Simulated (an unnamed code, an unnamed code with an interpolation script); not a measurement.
**KRb2RhF6 (Fm-3m): quasiparticle bands by Wannier interpolation**

G0W0 gives levels on a mesh alone; what do the bands of KRb2RhF6 (Fm-3m) look like between the points?

Method: LDA, Wannier functions and G0W0, plane waves, PAW, in the unnamed code.

## (1) The structure

The structure is cubic, space group Fm-3m (No. 225). The conventional cell has a = 8.876 Å, b = 8.876 Å, c = 8.876 Å, α = 90.00°, β = 90.00°, γ = 90.00°. Nearest to K lie 6 F at 2.45 Å. Nearest to Rb lie 12 F at 3.15 Å. Nearest to Rh lie 6 F at 1.99 Å. Nearest to F lie 1 Rh at 1.99 Å and 1 K at 2.45 Å and 4 Rb at 3.15 Å. Farther neighbours and most contacts between anions are not listed.

The cell and positions come from the Crystallography Open Database and are kept as given unless a step says otherwise.

## (2) LDA bands

The cheap functional maps the bands first; the places of the edges decide which points the dearer methods must see.

This step: DFT, LDA, plane waves, PAW; PAW set soft_1.

Contents of input.yaml:

```yaml
crystal:
  lattice:
    - [0.0, 4.438, 4.438]
    - [4.438, 0.0, 4.438]
    - [4.438, 4.438, 0.0]
  atoms:
    - { symbol: K, position: [0.5, 0.5, 0.5] }
    - { symbol: Rb, position: [0.25, 0.25, 0.25] }
    - { symbol: Rb, position: [0.75, 0.75, 0.75] }
    - { symbol: Rh, position: [0.0, 0.0, 0.0] }
    - { symbol: F, position: [0.776, 0.224, 0.224] }
    - { symbol: F, position: [0.224, 0.776, 0.224] }
    - { symbol: F, position: [0.224, 0.776, 0.776] }
    - { symbol: F, position: [0.776, 0.224, 0.776] }
    - { symbol: F, position: [0.224, 0.224, 0.776] }
    - { symbol: F, position: [0.776, 0.776, 0.224] }
kpoints:
  mp_grid: { grid: [4, 4, 4] }
  band_path:
    path:
      - [[0.0, 0.0, 0.0], [0.5, 0.0, 0.5], [0.625, 0.25, 0.625]]
      - [[0.375, 0.375, 0.75], [0.0, 0.0, 0.0], [0.5, 0.5, 0.5], [0.5, 0.25, 0.75], [0.5, 0.0, 0.5]]
    npoints: 10
hamiltonian:
  xc: lda
  pseudopotentials: { kind: paw, paw: { folder: soft_1 }, xc_functional: pbe }
scf:
  occupations: { method: fermi_dirac, width: 0.02 }
  n_extra_bands: 92
output:
  eigenvalues: true
  fatbands: true
  write_density: true
  write_potential: true
  elf: true
  volumetric_format: npy
```

The run is started by

```sh
dft run input.yaml --threads 8 --pin off --max-ram 18432MiB --backend cpu --events-out ev --progress --plain --runs-dir out
```

Numbers of over 12 decimals in the logs are rounded to 6 here.

What it wrote:

```text
scf.n_extra_bands = 92 over 43 filled bands (N_el = 86.0): the run solves 135 bands
Engine: dft, aarch64-unknown-linux-gnu
Pseudopotentials: kind: paw
Pseudopotential: K, paw, valence charge 9, recommended cutoff 420 eV (normal), soft_1/K.paw
Pseudopotential: Rb, paw, valence charge 9, recommended cutoff 420 eV (normal), soft_1/Rb.paw
Pseudopotential: Rh, paw, valence charge 17, recommended cutoff 420 eV (normal), soft_1/Rh.paw
Pseudopotential: F, paw, valence charge 7, recommended cutoff 420 eV (normal), soft_1/F.paw
Functional definition: SPW92
  exchange = slater_x
  correlation = pw_c
Crystal: 10 atoms, lattice volume = 174.820 Å³
Basis set: ecut = 420 eV, 3479 PW (Γ)
Bands: 135, of which v1, the nominal top of the filled ones, is band 43 counted from 1 (42 counted from 0)
Symmetry: 48 space group operations
Space group: Fm-3m (ITA 225), of the structure as read, at distance tolerance 5.6e-5 Å
k-points: 8 of 64
Non-local potential: K, projectors of the file, l = 0: 3, l = 1: 2, l = 2: 2
Non-local potential: Rb, projectors of the file, l = 0: 3, l = 1: 2, l = 2: 2
Non-local potential: Rh, projectors of the file, l = 0: 3, l = 1: 2, l = 2: 2, l = 3: 1
Non-local potential: F, projectors of the file, l = 0: 2, l = 1: 2, l = 2: 1
PAW form: soft (Blöchl's): semilocal exchange-correlation on the pseudo side does not see the compensation charge
PAW frozen core: K, regenerated for the run's functional, and the local potential with it (the file was generated under x = pbe(κ = 0.804, μ = 0.219515), c = pbe(β = 0.066725))
PAW frozen core: Rb, regenerated for the run's functional, and the local potential with it (the file was generated under x = pbe(κ = 0.804, μ = 0.219515), c = pbe(β = 0.066725))
PAW frozen core: Rh, regenerated for the run's functional, and the local potential with it (the file was generated under x = pbe(κ = 0.804, μ = 0.219515), c = pbe(β = 0.066725))
PAW frozen core: F, regenerated for the run's functional, and the local potential with it (the file was generated under x = pbe(κ = 0.804, μ = 0.219515), c = pbe(β = 0.066725))
PAW one-centre angular grid: K, 110 points (default); XC on 64 Gauss nodes
PAW one-centre angular grid: Rb, 110 points (default); XC on 64 Gauss nodes
PAW one-centre angular grid: Rh, 590 points (default); XC on 64 Gauss nodes
PAW one-centre angular grid: F, 110 points (default); XC on 64 Gauss nodes
Initial density: superposition of atomic densities (chi_scale 0.1, normalization cell, long waves kept (reshape's long-wave potential 0.02 eV rms))
Initial wavefunctions: pseudopotential atomic-orbital guess
Functional: x = slater, c = lda
SCF iter   1: F=—  HF=-18898.097609 eV  |F-HF|=—  |Δ(HF+E_count)|=         —  Δρ=1.68e-1  dr2=4.15e1  ethr=3.10e-3  ⟨swp⟩=6.0  Hψ=5515  notcnv=0  defer=341
preconditioner: auto → Resta (q_TF=auto, 2.424 Å⁻¹)  ε∞=1.8  [insulator: Δε(μ)=1.383 eV  Ē_g=27.136 eV  σ=0.020 eV  W_gap=1.00  n_scr=50 (ndim 8)  ℏωp=23.8 eV  f_vac=0.006  D(μ)=0.00/eV (n_scr^D=0)  ε∞_Penn≈1.8]
SCF iter   2: F=—  HF=-18888.546732 eV  |F-HF|=—  |Δ(HF+E_count)|=    9.55e0  Δρ=6.48e-2  dr2=7.32e0  ethr=3.10e-3  ⟨swp⟩=2.0  Hψ=1608  notcnv=0  defer=688
SCF iter   3: F=—  HF=-18886.257950 eV  |F-HF|=—  |Δ(HF+E_count)|=    2.29e0  Δρ=1.24e-2  dr2=4.14e-1  ethr=3.10e-3  ⟨swp⟩=2.5  Hψ=1222  notcnv=0  defer=687
SCF iter   4: F=—  HF=-18886.080750 eV  |F-HF|=—  |Δ(HF+E_count)|=   1.77e-1  Δρ=2.22e-3  dr2=5.62e-3  ethr=4.81e-4  ⟨swp⟩=2.4  Hψ=783  notcnv=0  defer=687
SCF iter   5: F=—  HF=-18886.080483 eV  |F-HF|=—  |Δ(HF+E_count)|=   2.67e-4  Δρ=4.69e-4  dr2=3.51e-4  ethr=6.54e-6  ⟨swp⟩=2.0  Hψ=754  notcnv=0  defer=687
SCF iter   6: F=—  HF=-18886.080462 eV  |F-HF|=—  |Δ(HF+E_count)|=   2.17e-5  Δρ=1.14e-4  dr2=1.74e-5  ethr=4.08e-7  ⟨swp⟩=2.0  Hψ=737  notcnv=0  defer=687
SCF iter   7: F=—  HF=-18886.080624 eV  |F-HF|=—  |Δ(HF+E_count)|=   1.62e-4  Δρ=3.00e-5  dr2=1.29e-6  ethr=2.02e-8  ⟨swp⟩=2.0  Hψ=1251  notcnv=0  defer=687
SCF iter   8: F=-18886.080623 eV  HF=-18886.080623 eV  |F-HF|=2.28e-9  |Δ(HF+E_count)|=   2.56e-7  Δρ=4.23e-6  dr2=2.73e-8  ethr=1.16e-10  ⟨swp⟩=13.4  Hψ=8402  notcnv=0
SCF 1 converged in 8 iterations: F = -18886.080623 eV  dr2 = 2.73e-8
[...]
NSCF: frozen V_eff on 62 k-points
SCF converged after 8 iterations
Free energy (F): -18886.080623 eV
Harris-Foulkes:  -18886.080623 eV  (|F-HF|=2.28e-9)
Internal energy: -18886.080623 eV  (E = F + TS)
E sigma→0 (E₀):  -18886.080623 eV
Fermi energy:    5.877128 eV
--- Per-component energies (eV) ---
  E_band       = -780.977732
  E_kinetic    = 2325.437615
  E_local      = -8802.153367  (includes V_loc(G=0)·N_el)
  E_nonlocal   = 1239.556114
  E_hartree    = 3279.626395
  E_xc         = -1028.787337
  E_vxc        = -1256.752243  (∫ρ·V_xc dr)
  E_paw        = -10426.835095  (= ΣΔE_a)
  E_vpaw       = -846.327693  (= ΣTr[D̂ρ^β])
  E_aug_tail   = 0.004414  (compensation charges beyond the density's cutoff)
  E_ewald      = -5475.031373
  E_core_change = 2.102010  (= ΣΔE_core)
  E_smearing   = -0.000000  (= −TS)
  E_closure    = 0.000000  (closes the sum)
  Σ components = -18886.080623   (vs F -18886.080623, Δ=0.00e0)
--- Band table (eV; the first three rows and the last of 8) ---
  k-point 0: bands = [... 39 lower, 1.7715, 4.7220, 4.7220, 4.7220, 6.9945, 6.9945, 8.2760, 10.9744, ... 88 higher]
  k-point 1: bands = [... 39 lower, 1.7271, 4.7475, 4.7643, 4.7643, 7.0734, 7.0734, 8.9267, 11.3310, ... 88 higher]
  k-point 2: bands = [... 39 lower, 1.6701, 4.7724, 4.8039, 4.8039, 7.1504, 7.1504, 10.3420, 10.3788, ... 88 higher]
  k-point 7: bands = [... 39 lower, 1.6538, 4.7765, 4.7765, 4.8624, 6.8954, 7.1072, 10.8956, 10.8956, ... 88 higher]
```

The job ended after 11 s (8 threads of Arm Neoverse V2, shared host; peak memory 1.5 GiB; 85 s of CPU time).

Numbers from this step:

```
filled bands         : 43
gap                  : 1.993 eV
valence top at       : X
conduction bottom at : X
least direct gap     : 1.993 eV
```

The gap is direct, at (0.500, 0.000, 0.500).

ELF in the ac plane of the conventional cell at fractional y = 0.000, with atoms of K and Rh and F within 0.2 Å of it. It is the smooth field of the valence electrons, not physical close to the nuclei.

Values, 13 rows by 16 columns, each cell a mean:
```
0.57 0.32 0.47 0.73 0.75 0.24 0.49 0.82 0.82 0.69 0.15 0.67 0.74 0.62 0.24 0.56
0.37 0.20 0.12 0.36 0.34 0.06 0.11 0.31 0.34 0.16 0.04 0.27 0.40 0.17 0.14 0.34
0.68 0.64 0.15 0.02 0.01 0.04 0.35 0.60 0.62 0.46 0.11 0.01 0.02 0.06 0.51 0.73
0.72 0.60 0.15 0.01 0.01 0.08 0.57 0.74 0.68 0.70 0.19 0.01 0.01 0.07 0.48 0.71
0.24 0.12 0.02 0.14 0.24 0.10 0.20 0.47 0.51 0.29 0.07 0.20 0.20 0.04 0.08 0.21
0.80 0.59 0.12 0.61 0.75 0.53 0.21 0.44 0.44 0.29 0.38 0.73 0.71 0.20 0.40 0.79
0.74 0.75 0.19 0.70 0.65 0.68 0.25 0.63 0.70 0.31 0.56 0.65 0.75 0.29 0.57 0.80
0.71 0.45 0.09 0.52 0.69 0.41 0.17 0.34 0.32 0.23 0.29 0.66 0.63 0.15 0.30 0.67
0.29 0.17 0.04 0.07 0.12 0.05 0.29 0.61 0.63 0.41 0.08 0.10 0.10 0.02 0.12 0.27
0.72 0.68 0.19 0.01 0.01 0.09 0.59 0.75 0.70 0.71 0.20 0.01 0.01 0.08 0.56 0.76
0.69 0.55 0.11 0.04 0.04 0.03 0.23 0.43 0.46 0.31 0.06 0.03 0.04 0.06 0.41 0.69
0.29 0.19 0.18 0.52 0.49 0.11 0.18 0.48 0.51 0.30 0.05 0.39 0.56 0.29 0.14 0.29
0.66 0.32 0.53 0.69 0.75 0.27 0.54 0.82 0.77 0.73 0.17 0.70 0.70 0.65 0.25 0.61
```
Columns run along a (8.9 Å), rows up along c (8.9 Å), edges of the conventional cell, whose origin can differ from the input's. Atoms in or near the plane, at fractional coordinates: K at (0.50, 0.00), K at (0.00, 0.50), Rh at (0.00, 0.00), Rh at (0.50, 0.50), F at (0.22, 0.00), F at (0.72, 0.50), F at (0.78, 0.00), F at (0.28, 0.50), F at (0.00, 0.22), F at (0.50, 0.72), F at (0.50, 0.28), F at (0.00, 0.78).

Valence density in the ac plane of the conventional cell at fractional y = 0.000, with atoms of K and Rh and F within 0.2 Å of it. It is the smooth field of the valence electrons, not physical close to the nuclei.

Ten even steps from '_' (0 e/Å³) to '@' (13 e/Å³), each cell a mean:
```
%%==..__::**++..______::--::..______::**==..__::##
::..______....________......__________..______..::
__________________________________________________
..______________________________________________..
**::__________________________________________..++
%%--__________________::++--__________________..**
::..__________________--@@**..__________________::
______________________..==--______________________
__________________________________________________
________________________..________________________
::..________::--..____--++==..____::--..______..::
--::______..##%%::__..++@@%%::__..++@@--______..--
--::______..++**::__..==%%**::__..==**::______..::
..__________....______..::::..____....__________..
__________________________________________________
________________________....______________________
______________________::**++..____________________
++::__________________--%%**..________________..==
@@--__________________..::::__________________..**
==..____________________________________________--
__________________________________________________
..________________________________________________
++--____..--::________..::::________..--::____..==
@@++..__--%%**..______::----..______--@@++..__::%%
```
Columns run along a (8.9 Å), rows up along c (8.9 Å), edges of the conventional cell, whose origin can differ from the input's. Atoms in or near the plane, at fractional coordinates: K at (0.50, 0.00), K at (0.00, 0.50), Rh at (0.00, 0.00), Rh at (0.50, 0.50), F at (0.22, 0.00), F at (0.72, 0.50), F at (0.78, 0.00), F at (0.28, 0.50), F at (0.00, 0.22), F at (0.50, 0.72), F at (0.50, 0.28), F at (0.00, 0.78).

## (3) Wannier functions (F:2p Rb:5s Rh:4d) on 8×8×8

Localised functions give a small Hamiltonian that interpolates between mesh points at no cost.

This step: maximally localised Wannier functions, LDA, plane waves, PAW; PAW set soft_1.

input.yaml, the sections that differ from step 2:

```yaml
kpoints:
  mp_grid: { grid: [4, 4, 4] }
scf:
  occupations: { method: fixed }
  n_extra_bands: 92
output:
  wannier:
    kmesh: [8, 8, 8]
    projections:
      - { species: F, l: p, shell: 2 }
      - { species: Rb, l: s, shell: 5 }
      - { species: Rh, l: d, shell: 4 }
    minimise: true
    write_hr: true
    seedname: w
    conv_tol: 1.0e-06
    max_iter: 20000
    stability_check: false
    disentanglement:
      window: [0.76, 29.26]
      frozen_window: [0.76, 10.86]
      conv_tol: 1.0e-08
# crystal, hamiltonian: as in step 2
```

What it wrote:

```text
[...]
Crystal: 10 atoms, lattice volume = 174.820 Å³
Basis set: ecut = 420 eV, 3479 PW (Γ)
Bands: 135, of which v1, the nominal top of the filled ones, is band 43 counted from 1 (42 counted from 0)
Symmetry: 48 space group operations
[...]
k-points: 8 of 64
[...]
SCF iter   1: F=—  HF=-18898.098180 eV  |F-HF|=—  |Δ(HF+E_count)|=         —  Δρ=1.68e-1  dr2=4.16e1  ethr=3.10e-3  ⟨swp⟩=4.8  Hψ=3805  notcnv=0  defer=693
[...]
SCF iter   9: F=-18886.080623 eV  HF=-18886.080623 eV  |F-HF|=9.06e-9  |Δ(HF+E_count)|=   1.19e-7  Δρ=2.04e-6  dr2=1.41e-8  ethr=1.16e-10  ⟨swp⟩=13.2  Hψ=9147  notcnv=0
SCF 1 converged in 9 iterations: F = -18886.080623 eV  dr2 = 1.41e-8
[...]
NSCF: frozen V_eff on 32 k-points
the Wannier pass solved 32 of the 512 points of its mesh, and has the states at the others by symmetry: states obtained by the crystal's operations at points that were solved too leave a residual of 8.28e-13 eV (read by the count's bands and the next), within 5.56e-6 eV
SCF converged after 9 iterations
Free energy (F): -18886.080623 eV
[...]
Internal energy: -18886.080623 eV  (E = F + TS)
E sigma→0 (E₀):  -18886.080623 eV
Fermi energy:    4.862281 eV
[...]
--- Band table (eV; the first three rows and the last of 8) ---
  k-point 0: bands = [... 39 lower, 1.7714, 4.7219, 4.7219, 4.7219, 6.9943, 6.9943, 8.2760, 10.9744, ... 88 higher]
  k-point 1: bands = [... 39 lower, 1.7270, 4.7473, 4.7641, 4.7641, 7.0732, 7.0732, 8.9266, 11.3310, ... 88 higher]
  k-point 2: bands = [... 39 lower, 1.6700, 4.7722, 4.8038, 4.8038, 7.1503, 7.1503, 10.3420, 10.3788, ... 88 higher]
  k-point 7: bands = [... 39 lower, 1.6537, 4.7763, 4.7763, 4.8622, 6.8953, 7.1070, 10.8956, 10.8956, ... 88 higher]
Wannier search: line search 1 of at most 20000: gauge-dependent spread (as the search counts it) 42.3345925 Å², largest recent change 1.5e1 Å² against conv_tol 1.0e-6 Å², 0 stops escaped
[...]
WARN: <dir> 4980 periodic images of 4832 elements of H(R) lie 4.88e-4 to 1.95e-3 Å beyond their element's nearest image, near the 9.77e-4 Å window within which an element is shared among its images; whether they share it moves the interpolated H(k) by 1.0e-2 eV (Frobenius norm, root mean square over the Brillouin zone); at the model's own mesh points H(k) does not change
```

The job ended after 70 s (8 threads; peak memory 4.9 GiB).

This step gave:

| Quantity | Value |
| --- | --- |
| gauge-invariant spread | 61.41 Å² |
| diagonal spread | 0.04052 Å² |
| off-diagonal spread | 16.06 Å² |
| total spread | 77.51 Å² |
| least projectability | 1.79e-4 |
| localisation steps | 326 |
| disentanglement steps | 851 |
| r.m.s. interpolation error | 0.002542 eV |
| r.m.s. error near the gap | 0.004020 eV |

Near the gap the model misses directly solved bands by 4.0 meV r.m.s. and by 48 meV at most in the window tested. This tests the starting bands, not the corrections carried with them.

Wannier functions, by row:

```tsv
function	x (Å)	y (Å)	z (Å)	spread (Å²)	nearest atom	distance (Å)
1	1.5	4.438	4.438	2.19	F5	0.488
2	1.371	4.438	4.438	3.84	F5	0.617
3	1.5	4.438	4.438	2.19	F5	0.488
4	4.438	1.5	4.438	2.19	F6	0.488
5	4.438	1.5	4.438	2.19	F6	0.488
6	4.438	1.371	4.438	3.84	F6	0.617
7	7.376	4.438	4.438	2.19	F7	0.488
8	7.505	4.438	4.438	3.841	F7	0.618
9	7.376	4.438	4.438	2.19	F7	0.488
10	4.438	7.376	4.438	2.19	F8	0.488
11	4.438	7.376	4.438	2.19	F8	0.488
12	4.438	7.505	4.438	3.841	F8	0.618
13	4.438	4.438	1.371	3.84	F9	0.617
14	4.438	4.438	1.5	2.19	F9	0.488
15	4.438	4.438	1.5	2.19	F9	0.488
16	4.438	4.438	7.505	3.841	F10	0.618
17	4.438	4.438	7.376	2.19	F10	0.488
18	4.438	4.438	7.376	2.19	F10	0.488
19	2.219	2.219	2.219	5.71	Rb2	0
20	6.657	6.657	6.657	5.71	Rb3	0
21	0	0	0	3.075	Rh4	0
22	0	0	0.001	3.539	Rh4	0.001
23	0	0	0	3.539	Rh4	0.001
24	0	0	0	3.075	Rh4	0
25	0	0	0	3.539	Rh4	0
```

Frozen up to 5.99 eV; above it the model need not follow the bands. The electronic bands at the labelled points (eV, zero at the valence-band top):

```tsv
point	band 40	band 41	band 42	band 43	band 44	band 45	band 46	band 47
Γ	-3.09	-0.14	-0.14	-0.14	2.13	2.13	3.41	8.14
halfway	-3.10	-0.16	-0.06	-0.06	2.14	2.19	4.26	8.11
X	-3.10	-0.19	0.00	0.00	1.99	2.15	5.51	7.01
halfway	-3.11	-0.17	-0.01	0.00	2.01	2.17	5.59	6.96
U	-3.15	-0.13	-0.03	-0.02	2.06	2.22	5.82	6.27
jump to K	-3.15	-0.13	-0.03	-0.02	2.06	2.22	5.82	6.27
halfway	-3.15	-0.11	-0.09	-0.07	2.16	2.26	4.36	8.00
Γ	-3.09	-0.14	-0.14	-0.14	2.13	2.13	3.41	8.14
halfway	-3.14	-0.12	-0.10	-0.10	2.21	2.21	4.06	8.12
L	-3.19	-0.09	-0.06	-0.06	2.29	2.29	5.48	5.52
halfway	-3.20	-0.09	-0.07	-0.03	2.16	2.27	5.69	5.77
W	-3.21	-0.09	-0.09	0.00	2.03	2.24	6.13	6.13
halfway	-3.13	-0.16	-0.02	0.00	2.02	2.19	5.66	6.86
X	-3.10	-0.19	0.00	0.00	1.99	2.15	5.51	7.01
```

The same for Kohn-Sham, solved directly:

```tsv
point	band 40	band 41	band 42	band 43	band 44	band 45	band 46	band 47
Γ	-3.09	-0.14	-0.14	-0.14	2.13	2.13	3.41	6.11
X	-3.10	-0.19	0.00	0.00	1.99	2.15	5.51	6.46
U	-3.15	-0.13	-0.03	-0.02	2.06	2.22	5.82	6.07
K	-3.15	-0.13	-0.03	-0.02	2.06	2.22	5.82	6.07
Γ	-3.09	-0.14	-0.14	-0.14	2.13	2.13	3.41	6.11
L	-3.19	-0.09	-0.06	-0.06	2.29	2.29	5.48	5.52
W	-3.21	-0.09	-0.09	0.00	2.03	2.24	6.03	6.03
X	-3.10	-0.19	0.00	0.00	1.99	2.15	5.51	6.46
```

(Part 1 of 2 ends here.)

[Paths, hosts, dates, memory and timing lines, banners, echoed tables and standing remarks are left out of the program output.]

[Logs are printed without paths, hosts, clocks, repeated set-up lines and the standing remarks that a program may print on its own settings, such as how far it seeks lower states.]

[Runs of the session that timed out or met a known fault of the program may be left out.]

[Hosts, paths, dates, database ids (printed as entryN), source tags and the programs' standing remarks are cut or masked in the printed files.]
